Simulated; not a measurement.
# Simulated STM of Au(100)-p(2x2)-Co, hollow site, part 4 of 4

Aim: Tersoff-Hamann images and vacuum spectra of Au(100)-p(2x2)-Co, hollow site.

Plane-wave DFT, PBE, built-in PAW (the session's first sound run).

So far, work function, upper face (eV): step 2 (relaxation) 4.19; step 3 (images and spectra) 4.18.

### 5. Varying the input

Level of this step: plane-wave DFT, PBE, built-in PAW; Tersoff-Hamann images.

Another changed input: it repeats the earlier run that gave the images with scf.occupations.width from 0.05 removed and scf.occupations.method from fermi_dirac to tetrahedron_uncorrected; its output block differs too.

input.yaml reads:

```yaml
crystal:
  lattice:
    - [5.7699913345, 0.0, 0.0]
    - [0.0, 5.7699913345, 0.0]
    - [0.0, 0.0, 24.8455074616]
  atoms:
    - { symbol: Au, position: [0.25, 0.25, 0.3421141634] }
    - { symbol: Au, position: [0.25, 0.75, 0.3421141634] }
    - { symbol: Au, position: [0.75, 0.25, 0.3421141634] }
    - { symbol: Au, position: [0.75, 0.75, 0.3421141634] }
    - { symbol: Au, position: [0.0, 0.0, 0.4242215626] }
    - { symbol: Au, position: [0.0, 0.5, 0.4242215626] }
    - { symbol: Au, position: [0.5, 0.0, 0.4242215626] }
    - { symbol: Au, position: [0.5, 0.5, 0.4242215626] }
    - { symbol: Au, position: [0.25, 0.25, 0.5101381399] }
    - { symbol: Au, position: [0.25, 0.75, 0.5103261482] }
    - { symbol: Au, position: [0.75, 0.25, 0.5103261482] }
    - { symbol: Au, position: [0.75, 0.75, 0.5114300941] }
    - { symbol: Au, position: [-0.0066487556, -0.0066487556, 0.5981324817] }
    - { symbol: Au, position: [-0.0066487556, 0.5066487556, 0.5981324817] }
    - { symbol: Au, position: [0.5066487556, -0.0066487556, 0.5981324817] }
    - { symbol: Au, position: [0.5066487556, 0.5066487556, 0.5981324817] }
    - { symbol: Co, position: [0.25, 0.25, 0.6552060996], spin: 2.0 }
magnetization:
  spin_polarized: true
kpoints:
  mp_grid: { grid: [10, 10, 1] }
hamiltonian:
  xc: pbe
scf:
  occupations: { method: tetrahedron_uncorrected }
  convergence: { dr2_threshold: 1.0e-09 }
  n_extra_bands: 33
efield:
  axis: 3
  dipole_correction: true
  ramp_position: 0.97
  ramp_width: 0.06
output:
  band_densities: [{ e_range: [-0.4, 0] }, { e_range: [0, 0.4] }]
  write_potential: true
  write_density: true
  volumetric_format: npy
```

Run with:

```sh
$ dft run input.yaml --threads 4 --pin off --max-ram 12288MiB --backend cpu --events-out ev --progress --plain --runs-dir out
```

Numbers of over 12 decimals in the logs are rounded to 6 here.

Log:

```text
[...]
Crystal: 17 atoms, lattice volume = 827.177 Å³
Basis set: ecut = 420 eV, 16279 PW (Γ)
Bands: 194, of which v1, the nominal top of the filled ones, is band 161 counted from 1 (160 counted from 0)
Symmetry: 8 space group operations
k-points: 21 of 100
[...]
Starting moments: Σ|m| = 2 μB on 1 of 17 sites
[...]
SCF iter   1: F=—  HF=-215520.442116 eV  |F-HF|=—  |Δ(HF+E_count)|=         —  Δρ=7.54e-2 (↑2.73e-2 ↓7.54e-2)  dr2=1.24e2  dr2_m=5.91e0  M=0.149 μB ∫|m|=0.242 μB  β_m=0.30  ethr=3.10e-3  p=-0.000 e·Å  D=-1.97e-6 V/Å  ΔV_dip=0.00 eV  dr2_dipole=1.45e1  V_vac-E_F(+/−)=4.73/4.73 eV  ⟨swp⟩=7.3  Hψ=32647  notcnv=0  defer=328
[...]
SCF iter  11: F=—  HF=-215509.899332 eV  |F-HF|=—  |Δ(HF+E_count)|=   6.41e-2  Δρ=3.48e-3 (↑2.04e-3 ↓3.48e-3)  dr2=2.75e-2  dr2_m=5.74e-2  M=2.186 μB ∫|m|=2.535 μB  β_m=1.20  ethr=1.14e-4  p=0.164 e·Å  D=3.59e-2 V/Å  ΔV_dip=-0.89 eV  dr2_dipole=5.53e-3  V_vac-E_F(+/−)=4.19/5.08 eV  ⟨swp⟩=1.9  Hψ=11782  notcnv=0  defer=1101
[...]
spin-set hold released at iteration 11 (site moments contracting): the magnetisation degrees of freedom join the quasi-Newton model from the next iteration; the mixer history was flushed
SCF iter  12: F=—  HF=-215510.101660 eV  |F-HF|=—  |Δ(HF+E_count)|=   2.02e-1  Δρ=1.90e-2 (↑1.17e-3 ↓1.90e-2)  dr2=7.21e0  dr2_m=6.49e-1  M=2.734 μB ∫|m|=3.080 μB  β_m=1.20  ethr=8.55e-6  p=0.097 e·Å  D=2.11e-2 V/Å  ΔV_dip=-0.52 eV  dr2_dipole=2.06e0  V_vac-E_F(+/−)=4.30/4.82 eV  ⟨swp⟩=4.3  Hψ=14728  notcnv=0  defer=1109  κ⁻¹=1.0e0(r=1)
[...]
SCF iter  36: F=-215509.971790 eV  HF=-215509.971790 eV  |F-HF|=1.22e-9  |Δ(HF+E_count)|=  6.69e-10  Δρ=1.79e-8 (↑1.07e-8 ↓1.79e-8)  dr2=3.52e-12  dr2_m=2.65e-13  M=2.284 μB ∫|m|=2.621 μB  ethr=1.00e-12  p=0.162 e·Å  D=3.55e-2 V/Å  ΔV_dip=-0.88 eV  dr2_dipole=2.30e-13  V_vac-E_F(+/−)=4.18/5.06 eV  ⟨swp⟩=1.1  Hψ=15363  notcnv=0
SCF 1 converged in 36 iterations: F = -215509.971790 eV  dr2 = 3.52e-12
[...]
SCF iter   8: F=-215510.170211 eV  HF=-215510.170272 eV  |F-HF|=6.11e-5  |Δ(HF+E_count)|=   2.43e-5  Δρ=8.49e-5 (↑1.76e-5 ↓8.49e-5)  dr2=6.48e-5  dr2_m=1.01e-5  M=2.198 μB ∫|m|=2.549 μB  ethr=3.12e-8  p=0.163 e·Å  D=3.57e-2 V/Å  ΔV_dip=-0.89 eV  dr2_dipole=7.03e-6  V_vac-E_F(+/−)=4.20/5.09 eV  ⟨swp⟩=1.2  Hψ=16980  notcnv=0
SCF 2 converged in 8 iterations: F = -215510.170211 eV  dr2 = 6.48e-5
Symmetry: 4 space group operations
k-points: 36 of 100
[...]
SCF iter  15: F=-215510.170276 eV  HF=-215510.170276 eV  |F-HF|=4.66e-10  |Δ(HF+E_count)|=  2.33e-10  Δρ=4.68e-8 (↑3.31e-8 ↓4.68e-8)  dr2=4.68e-11  dr2_m=2.93e-12  M=2.200 μB ∫|m|=2.551 μB  ethr=1.00e-12  p=0.163 e·Å  D=3.57e-2 V/Å  ΔV_dip=-0.89 eV  dr2_dipole=1.19e-12  V_vac-E_F(+/−)=4.20/5.09 eV  ⟨swp⟩=2.0  Hψ=25326  notcnv=0
SCF 3 converged in 15 iterations: F = -215510.170276 eV  dr2 = 4.68e-11
[...]
this state was not tested for a lower state beside it, because the mixer in use, unlike msr1, does not test its closes by its own steps (another_mixer; see scf.mixing.algorithm and scf.lower_state_search)
SCF converged after 36 iterations
an eigenvalue changed by more than its tolerance at an iteration that met the thresholds in force, so the SCF went on 2 times: the last check found none over its tolerance
Magnetization: 2.2841 μB (161.6421 up, 159.3579 down)
Absolute magnetization: 2.6280 μB (∫|ρ↑−ρ↓|, with the PAW one-centre terms)
[...]
Per-site moments (μB) at R_I (Å): [(0.00561943, 1.190061), (-0.00188845, 1.190061), (-0.00188845, 1.190061), (0.00544248, 1.190061), (0.00290195, 1.190061), (0.00290195, 1.190061), (0.00290195, 1.190061), (0.00290195, 1.190061), (-0.000497133, 1.190062), (-0.00926244, 1.190062), (-0.00926244, 1.190062), (-0.00110271, 1.190114), (0.029154, 1.043282), (0.029154, 1.043282), (0.029154, 1.043282), (0.029154, 1.043282), (2.064783, 1.043282)]
Free energy (F): -215509.971790 eV
[...]
Internal energy: -215509.971641 eV  (E = F + TS)
E sigma→0 (E₀):  -215509.971790 eV
Entropy (-TS):   -0.000149 eV (-0.009 meV/atom)
Fermi energy:    3.969660 eV
Dipole field:    D = 0.035547 V/Å  (p = 0.162493 e·Å, saw-weighted, corrected)
Work function:   Φ+ = 4.1774 eV   Φ− = 5.0605 eV
[...]
--- Band table (eV; the first three rows and the last of 42) ---
  k-point 0 ↑: bands = [... 157 lower, 3.7735, 3.7939, 3.7939, 3.8902, 3.9535, 4.1821, 4.1821, 4.2855, ... 29 higher]
  k-point 1 ↑: bands = [... 157 lower, 3.1273, 3.2047, 3.8955, 3.9716, 4.0487, 4.2809, 4.4025, 4.8477, ... 29 higher]
  k-point 2 ↑: bands = [... 157 lower, 2.6574, 3.1729, 3.8209, 4.0830, 4.1547, 4.4386, 4.5898, 5.2011, ... 29 higher]
  k-point 20 ↓: bands = [... 157 lower, 3.5441, 3.7061, 3.7164, 3.7164, 4.1711, 4.2127, 4.3846, 4.3846, ... 29 higher]
--- Band densities, each state counted as filled ---
  window                                       electrons  max residual (eV)  cut levels
  e_range: [-0.4, 0]                 1.040000 + 1.610000             7.5e-7           0
  e_range: [0, 0.4]                  1.120000 + 2.630000             4.1e-7           0
```

It took 29 min on 4 threads of Arm Neoverse V1, shared host; peak memory 7.7 GiB; 1.9 h of CPU time.

Numbers from this step:

| Property | Result |
| --- | --- |
| total moment | 2.284 μB |
| work function, upper face | 4.177 eV |
| work function, lower face | 5.061 eV |
| dipole along the normal | 0.1625 e·Å |
| decay constant at -0.4 V | 1.122 Å⁻¹ |
| step between the vacuum levels | -0.8832 eV |

Tip height over the top atom over a1 and a2. Constant current at the density 3.607e-05 e/Å^3, sample bias -0.4 V.

Ten even steps from '0' (2.11 Å) to '9' (3.51 Å):
```
45666666654332111233
34555555543321101123
23444444432211000112
22333333322110000011
22233333222100000001
22333333322110000011
23444444432211000112
34555555543321101123
45666666654332111233
56777777765432222234
67788888776543222345
77889998877654323456
78899999887654333456
78999999987654333456
78999999987654333456
78999999987654333456
78899999887654333456
77889998877654323456
67788888776543222345
56777777765432222234
```
Columns: a1 from 0 to 0.95; rows upwards: a2 from 0 to 0.95.

Tip height over the top atom over a1 and a2. Constant current at the density 3.608e-05 e/Å^3, sample bias -0.4 V, tip polarisation 0.4 along the up spin.

Ten even steps from '0' (2.21 Å) to '9' (3.49 Å):
```
45666666654332111233
34555555543321101123
23344444332211000112
22333333322110000011
12233333221100000001
22333333322110000011
23344444332211000112
34555555543321101123
45666666654332111233
56677777665432212234
67788888776543222345
67889998876653323356
78899999887654333456
78999999987654333456
78999999987654333456
78999999987654333456
78899999887654333456
67889998876653323356
67788888776543222345
56677777665432212234
```
Columns: a1 from 0 to 0.95; rows upwards: a2 from 0 to 0.95.

Tip height over the top atom over a1 and a2. Constant current at the density 5.607e-05 e/Å^3, sample bias +0.4 V.

Ten even steps from '_' (2.29 Å) to '@' (3.44 Å):
```
==++******##******++==----::......::----
--==++++++**++++++==----::....__....::--
::--==============--::::..__________..::
::::----======----::::....__________....
::::--------------::::..______________..
::::----======----::::....__________....
::--==============--::::..__________..::
--==++++++**++++++==----::....__....::--
==++******##******++==----::......::----
++**##############**++==--::::::::::--==
**####%%%%%%%%%%####**++==--::::::--==++
####%%%%@@@@@@%%%%####**++==------==++**
##%%%%@@@@@@@@@@%%%%##**++==------==++**
##%%@@@@@@@@@@@@@@%%##**++====--====++**
##%%@@@@@@@@@@@@@@%%####**====--====**##
##%%@@@@@@@@@@@@@@%%##**++====--====++**
##%%%%@@@@@@@@@@%%%%##**++==------==++**
####%%%%@@@@@@%%%%####**++==------==++**
**####%%%%%%%%%%####**++==--::::::--==++
++**##############**++==--::::::::::--==
```
Columns: a1 from 0 to 0.95; rows upwards: a2 from 0 to 0.95.

Tip height over the top atom over a1 and a2. Constant current at the density 5.185e-05 e/Å^3, sample bias +0.4 V, tip polarisation 0.4 along the up spin.

Ten even steps from '_' (2.27 Å) to '@' (3.46 Å):
```
==++**************++==----::......::----
--==++++++++++++++==----::....__....::--
::--==============--::::..__________..::
::::--------------::::....__________....
..::::----------::::....______________..
::::--------------::::....__________....
::--==============--::::..__________..::
--==++++++++++++++==----::....__....::--
==++**************++==----::......::----
++**##############**++==--::::..::::--==
**####%%%%%%%%%%####**++==--::::::--==++
####%%%%@@@@@@%%%%####**++==--::--==++**
##%%%%@@@@@@@@@@%%%%##**++==------==++**
##%%@@@@@@@@@@@@@@%%##**++==------==++**
##%%@@@@@@@@@@@@@@%%##**++==------==++**
##%%@@@@@@@@@@@@@@%%##**++==------==++**
##%%%%@@@@@@@@@@%%%%##**++==------==++**
####%%%%@@@@@@%%%%####**++==--::--==++**
**####%%%%%%%%%%####**++==--::::::--==++
++**##############**++==--::::..::::--==
```
Columns: a1 from 0 to 0.95; rows upwards: a2 from 0 to 0.95.

```
                                                   quantity  this run  earlier run  difference
                             work function, upper face (eV)     4.177        4.181     -0.0036
                             work function, lower face (eV)     5.061        5.077      -0.016
                              dipole along the normal (e·Å)    0.1625       0.1648     -0.0023
                                          total moment (μB)     2.284        2.238       0.046
                             decay constant at -0.4 V (Å⁻¹)     1.122        1.121      8.2e-4
               corrugation at -0.4 V, setpoint from 3 Å (Å)     1.396        1.386      0.0097
corrugation at -0.4 V, setpoint from 3 Å, polarised tip (Å)     1.272        1.265      0.0064
                             decay constant at +0.4 V (Å⁻¹)     1.093        1.093      4.5e-4
               corrugation at +0.4 V, setpoint from 3 Å (Å)     1.144        1.145     -7.4e-4
```

What moves beyond 0.01 in its unit (for the dipole 0.5 % and 5e-5 e·Å, for corrugations under 0.1 Å a tenth of their size): dipole along the normal (-0.00228 e·Å), total moment (+0.0459 μB) and work function, lower face (-0.016 eV).

### 6. Summary of results

```json
{
 "work function": "4.18 eV",
 "filled states, sample bias -0.05 V, setpoint the mean density at 3 Å": "corrugation 0.68 Å, highest over Co",
 "filled states, sample bias -0.05 V, setpoint the mean density at 4.5 Å": "corrugation 0.33 Å, highest over Co",
 "filled states, sample bias -0.4 V, setpoint the mean density at 3 Å": "corrugation 1.4 Å, highest over Co",
 "filled states, sample bias -0.4 V, setpoint the mean density at 4.5 Å": "corrugation 0.84 Å, highest over Co",
 "filled states, sample bias -1.2 V, setpoint the mean density at 3 Å": "corrugation 1.5 Å, highest over Co",
 "filled states, sample bias -1.2 V, setpoint the mean density at 4.5 Å": "corrugation 0.96 Å, highest over Co",
 "empty states, sample bias +0.05 V, setpoint the mean density at 3 Å": "corrugation 1.2 Å, highest over Co",
 "empty states, sample bias +0.05 V, setpoint the mean density at 4.5 Å": "corrugation 0.76 Å, highest over Co",
 "empty states, sample bias +0.4 V, setpoint the mean density at 3 Å": "corrugation 1.1 Å, highest over Co",
 "empty states, sample bias +0.4 V, setpoint the mean density at 4.5 Å": "corrugation 0.71 Å, highest over Co",
 "empty states, sample bias +1.2 V, setpoint the mean density at 3 Å": "corrugation 1.3 Å, highest over Co",
 "empty states, sample bias +1.2 V, setpoint the mean density at 4.5 Å": "corrugation 0.82 Å, highest over Co"
}
```

What this shows: The bright spots lie over Co in the filled states and over Co in the empty states, with corrugations from 0.33 to 1.5 Å. Between 3 and 5 Å the density falls as exp(−2κz) with κ from 1.03 to 1.17 Å⁻¹, so the current drops by a factor of 7.8 to 10 per ångström. A spin-polarised tip changes the corrugation; over all biases run the largest change is from 0.68 to 0.51 Å. Windows of 0.1 eV or less hold few states of the mesh, so their images are sensitive to sampling. The Tersoff-Hamann model takes an s-wave tip and leaves out forces between tip and sample. The in-plane cell was held at the value typed in, not relaxed. The magnetic order is the one reached from the typed start; other orders were not compared. Spin-orbit coupling is left out, which matters for the bands of elements this heavy.

[Logs are printed without paths, hosts, clocks, repeated set-up lines and the standing remarks that a program may print on its own settings, such as how far it seeks lower states.]

[Hosts, paths, dates, database ids (printed as entryN), source tags and the programs' standing remarks are cut or masked in the printed files.]
